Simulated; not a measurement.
# Simulated STM of Ti(0001)-(√3×√3)R30°-As, hcp site, part 3 of 3

Aim: Tersoff-Hamann images and vacuum spectra of Ti(0001)-(√3×√3)R30°-As, hcp site.

Plane-wave DFT, PBE-D3(BJ), built-in PAW (the session's first sound run).

So far, work function, upper face (eV): step 2 (relaxing the slab) 5.07; step 3 (images and spectra) 5.04.

**4. The same run with other settings**

Level of this step: plane-wave DFT, PBE-D3(BJ), built-in PAW; Tersoff-Hamann images.

A run with a changed input: it repeats the earlier run that gave the images with kpoints.mp_grid.grid from [12, 12, 1] to [4, 4, 1]; its output block differs too.

input.yaml

```yaml
crystal:
  lattice:
    - [5.1095498823, 0.0, 0.0]
    - [2.5547749412, 4.425, 0.0]
    - [0.0, 0.0, 26.3060732419]
  atoms:
    - { symbol: Ti, position: [0.0, 0.3333333333, 0.3231193011] }
    - { symbol: Ti, position: [0.3333333333, 0.6666666667, 0.3231193011] }
    - { symbol: Ti, position: [0.6666666667, 0.0, 0.3231193011] }
    - { symbol: Ti, position: [-1.7e-09, 0.0, 0.4121595762] }
    - { symbol: Ti, position: [0.333333335, 0.3333333317, 0.4121595762] }
    - { symbol: Ti, position: [0.6666666667, 0.6666666683, 0.4121595762] }
    - { symbol: Ti, position: [0.0, 0.3333333333, 0.5002503971] }
    - { symbol: Ti, position: [0.3333333333, 0.6666666667, 0.5002503971] }
    - { symbol: Ti, position: [0.6666666667, 0.0, 0.4978631567] }
    - { symbol: Ti, position: [-0.0113036821, 0.0, 0.5833548621] }
    - { symbol: Ti, position: [0.3446370154, 0.3220296512, 0.5833548621] }
    - { symbol: Ti, position: [0.6666666667, 0.6779703488, 0.5833548621] }
    - { symbol: As, position: [0.6666666667, 1.0, 0.6564982743] }
kpoints:
  mp_grid: { grid: [4, 4, 1] }
hamiltonian:
  xc: pbe
  dispersion: d3bj
scf:
  occupations: { method: fermi_dirac, width: 0.05 }
  convergence: { dr2_threshold: 1.0e-09 }
  n_extra_bands: 26
efield:
  axis: 3
  dipole_correction: true
  ramp_position: 0.97
  ramp_width: 0.06
output:
  band_densities: [{ e_range: [-1.0, 0] }, { e_range: [0, 1.0] }]
  write_potential: true
  write_density: true
  volumetric_format: npy
```

Run with:

```bash
$ dft run input.yaml --threads 4 --pin off --max-ram 6144MiB --backend cpu --events-out ev --progress --plain --runs-dir out
```

Numbers of over 12 decimals in the logs are rounded to 6 here.

Log:

```text
[...]
Crystal: 13 atoms, lattice volume = 594.774 Å³
Basis set: ecut = 420 eV, 11685 PW (Γ)
Bands: 106, of which v1, the nominal top of the filled ones, is band 80 counted from 1 (79 counted from 0)
Symmetry: 6 space group operations
[...]
k-points: 4 of 16 (time reversal used)
[...]
SCF iter   1: F=—  HF=-34854.497739 eV  |F-HF|=—  |Δ(HF+E_count)|=         —  Δρ=7.92e-3  dr2=8.38e0  ethr=1.77e-3  p=-0.197 e·Å  D=-5.99e-2 V/Å  ΔV_dip=1.57 eV  dr2_dipole=4.15e0  V_vac-E_F(+/−)=5.60/4.03 eV  ⟨swp⟩=10.2  Hψ=2025  notcnv=0
[...]
SCF iter  13: F=-34854.302671 eV  HF=-34854.302671 eV  |F-HF|=7.64e-10  |Δ(HF+E_count)|=   5.92e-9  Δρ=2.94e-7  dr2=6.28e-10  ethr=1.00e-12  p=-0.069 e·Å  D=-2.09e-2 V/Å  ΔV_dip=0.55 eV  dr2_dipole=7.11e-11  V_vac-E_F(+/−)=5.02/4.47 eV  ⟨swp⟩=11.8  Hψ=1675  notcnv=0
SCF 1 converged in 13 iterations: F = -34854.302671 eV  dr2 = 6.28e-10
[...]
SCF converged after 13 iterations
Free energy (F): -34854.302671 eV
[...]
Internal energy: -34854.101207 eV  (E = F + TS)
E sigma→0 (E₀):  -34854.201939 eV
Entropy (-TS):   -0.201464 eV (-15.497 meV/atom)
Fermi energy:    2.236337 eV
Dipole field:    D = -0.020929 V/Å  (p = -0.068791 e·Å, saw-weighted, corrected)
Work function:   Φ+ = 5.0197 eV   Φ− = 4.4692 eV
[...]
--- Band table (eV) ---
  k-point 0: bands = [... 76 lower, 2.1427, 2.1500, 2.1500, 2.2031, 2.3266, 2.3266, 2.5024, 2.5024, ... 22 higher]
  k-point 1: bands = [... 76 lower, 1.9385, 2.0967, 2.2161, 2.2810, 2.2982, 2.3527, 2.3884, 2.5055, ... 22 higher]
  k-point 2: bands = [... 76 lower, 1.6371, 1.7368, 1.8905, 1.9097, 2.3601, 2.4295, 2.4415, 2.6049, ... 22 higher]
  k-point 3: bands = [... 76 lower, 1.6961, 1.8471, 2.1864, 2.2571, 2.2628, 2.4352, 2.6167, 2.6238, ... 22 higher]
--- Band densities, each state counted as filled ---
  window                                       electrons  max residual (eV)  cut levels
  e_range: [-1, 0]                             16.500000             1.1e-6           0
  e_range: [0, 1]                              29.000000             2.4e-4           0
```

Wall time 18 s (4 threads of Arm Neoverse V1, shared host); peak memory 1.3 GiB; 56 s of CPU time.

```csv
quantity,this run,earlier run,difference
"work function, upper face (eV)",5.020,5.039,-0.019
"work function, lower face (eV)",4.469,4.448,0.021
dipole along the normal (e·Å),-0.06879,-0.07383,0.0050
decay constant at -1 V (Å⁻¹),1.327,1.334,-0.0068
"corrugation at -1 V, setpoint from 3.5 Å (Å)",1.117,1.162,-0.045
decay constant at +1 V (Å⁻¹),1.205,1.213,-0.0085
"corrugation at +1 V, setpoint from 3.5 Å (Å)",0.5548,0.5573,-0.0025
```

What moves beyond 0.01 in its unit (for the dipole 0.5 % and 5e-5 e·Å, for corrugations under 0.1 Å a tenth of their size): dipole along the normal (+0.00504 e·Å), corrugation at -1 V, setpoint from 3.5 Å (-0.045 Å), work function, lower face (+0.0213 eV) and work function, upper face (-0.019 eV).

The change shows in the results, which are not taken further.

**5. The same run with other settings: scf.n_extra_bands = 8**

Another changed input: it repeats the earlier run that gave the images with scf.n_extra_bands from 26 to 8; its output block differs too.

input.yaml, as its differences from that of step 4:

```diff
@@ -20,3 +20,3 @@
 kpoints:
-  mp_grid: { grid: [4, 4, 1] }
+  mp_grid: { grid: [12, 12, 1] }
 hamiltonian:
@@ -27,3 +27,3 @@
   convergence: { dr2_threshold: 1.0e-09 }
-  n_extra_bands: 26
+  n_extra_bands: 8
 efield:
```

Log:

```text
[...]
Crystal: 13 atoms, lattice volume = 594.774 Å³
Basis set: ecut = 420 eV, 11685 PW (Γ)
Bands: 88, of which v1, the nominal top of the filled ones, is band 80 counted from 1 (79 counted from 0)
Symmetry: 6 space group operations
[...]
k-points: 19 of 144 (time reversal used)
[...]
SCF iter   1: F=—  HF=-34854.502562 eV  |F-HF|=—  |Δ(HF+E_count)|=         —  Δρ=7.95e-3  dr2=7.18e0  ethr=1.77e-3  p=-0.197 e·Å  D=-5.99e-2 V/Å  ΔV_dip=1.57 eV  dr2_dipole=3.30e0  V_vac-E_F(+/−)=5.61/4.03 eV  ⟨swp⟩=10.6  Hψ=8021  notcnv=0
[...]
SCF iter  12: F=-34854.317542 eV  HF=-34854.317542 eV  |F-HF|=1.44e-9  |Δ(HF+E_count)|=   4.69e-9  Δρ=3.54e-7  dr2=7.71e-10  ethr=1.00e-12  p=-0.074 e·Å  D=-2.25e-2 V/Å  ΔV_dip=0.59 eV  dr2_dipole=2.48e-12  V_vac-E_F(+/−)=5.04/4.45 eV  ⟨swp⟩=7.3  Hψ=4523  notcnv=0
SCF 1 converged in 12 iterations: F = -34854.317542 eV  dr2 = 7.71e-10
[...]
SCF converged after 12 iterations
Free energy (F): -34854.317542 eV
[...]
Internal energy: -34854.150551 eV  (E = F + TS)
E sigma→0 (E₀):  -34854.234047 eV
Entropy (-TS):   -0.166990 eV (-12.845 meV/atom)
Fermi energy:    2.229118 eV
Dipole field:    D = -0.022462 V/Å  (p = -0.073830 e·Å, saw-weighted, corrected)
Work function:   Φ+ = 5.0387 eV   Φ− = 4.4479 eV
[...]
--- Band table (eV; the first three rows and the last of 19) ---
  k-point 0: bands = [... 76 lower, 2.1552, 2.1567, 2.1567, 2.2136, 2.3280, 2.3280, 2.5037, 2.5037, ... 4 higher]
  k-point 1: bands = [... 76 lower, 2.1187, 2.1279, 2.1694, 2.2069, 2.3442, 2.3954, 2.4918, 2.5510, ... 4 higher]
  k-point 2: bands = [... 76 lower, 2.0894, 2.1019, 2.1823, 2.2390, 2.3181, 2.3545, 2.5003, 2.5213, ... 4 higher]
  k-point 18: bands = [... 76 lower, 1.6748, 1.6748, 2.2533, 2.2616, 2.2616, 2.5989, 2.5989, 2.6436, ... 4 higher]
--- Band densities, each state counted as filled ---
  window                                       electrons  max residual (eV)  cut levels
  e_range: [-1, 0]                             18.166667             4.1e-6           0
  e_range: [0, 1]                              27.638889             2.3e-6           0
```

It took 1.7 min on 4 threads; peak memory 2.2 GiB.

Tip height over the top atom over a1 and a2. Constant current at the density 1.092e-05 e/Å^3, sample bias -1 V.

Ten even steps from '0' (2.74 Å) to '9' (3.90 Å):
```
653223567899999987
754222457889999988
764311346788999988
764311134677888887
654310013456778877
654310001345667776
543211001123455665
433221111122334444
322222333322222333
112233444443322111
011234556655432110
001345667776654310
001345677887765431
111346778888877643
311346788999988764
422245788999998875
532235678999999876
643234678999999987
```
Columns: a1 from 0 to 0.944; rows upwards: a2 from 0 to 0.944.

Tip height over the top atom over a1 and a2. Constant current at the density 1.767e-05 e/Å^3, sample bias +1 V.

Ten even steps from '0' (3.21 Å) to '9' (3.77 Å):
```
543112356889999987
643211245789999887
643211134678898887
543210013467788876
543100002345677766
432100001234556655
322110000123344444
221111100111233333
111112221111112221
011123333322111110
001233444443221100
001234556655432100
000234567776654310
100134677888765432
211134678898887643
321124578999988764
431123568899999875
532112467899999876
```
Columns: a1 from 0 to 0.944; rows upwards: a2 from 0 to 0.944.

```csv
quantity,this run,earlier run,difference
"work function, upper face (eV)",5.039,5.039,-1.7e-5
"work function, lower face (eV)",4.448,4.448,2.3e-5
dipole along the normal (e·Å),-0.07383,-0.07383,5.0e-6
decay constant at -1 V (Å⁻¹),1.334,1.334,6.6e-7
"corrugation at -1 V, setpoint from 3.5 Å (Å)",1.162,1.162,5.6e-7
decay constant at +1 V (Å⁻¹),1.213,1.213,-6.7e-6
"corrugation at +1 V, setpoint from 3.5 Å (Å)",0.5573,0.5573,-7.2e-6
```

Nothing in the table moves by 0.01 in its unit (for the dipole 0.5 % and 5e-5 e·Å).

**6. What came out**

| Quantity | Value |
| --- | --- |
| work function | 5.04 eV |
| filled states, sample bias -0.3 V, setpoint the mean density at 3.5 Å | corrugation 0.88 Å, highest over As |
| filled states, sample bias -1 V, setpoint the mean density at 3.5 Å | corrugation 1.2 Å, highest over As |
| filled states, sample bias -2 V, setpoint the mean density at 3.5 Å | corrugation 0.96 Å, highest over As |
| empty states, sample bias +0.3 V, setpoint the mean density at 3.5 Å | corrugation 0.34 Å, highest over As |
| empty states, sample bias +1 V, setpoint the mean density at 3.5 Å | corrugation 0.56 Å, highest over As |
| empty states, sample bias +2 V, setpoint the mean density at 3.5 Å | corrugation 0.82 Å, highest over As |

**Reading.** The bright spots lie over As in the filled states and over As in the empty states, with corrugations from 0.34 to 1.2 Å. Between 3 and 5 Å the density falls as exp(−2κz) with κ from 1.09 to 1.37 Å⁻¹, so the current drops by a factor of 8.8 to 16 per ångström. The Tersoff-Hamann model takes an s-wave tip and leaves out forces between tip and sample. The in-plane cell was held at the value typed in, not relaxed. Spin-orbit coupling is left out.

[Logs are printed without paths, hosts, clocks, repeated set-up lines and the standing remarks that a program may print on its own settings, such as how far it seeks lower states.]

[Hosts, paths, dates, database ids (printed as entryN), source tags and the programs' standing remarks are cut or masked in the printed files.]
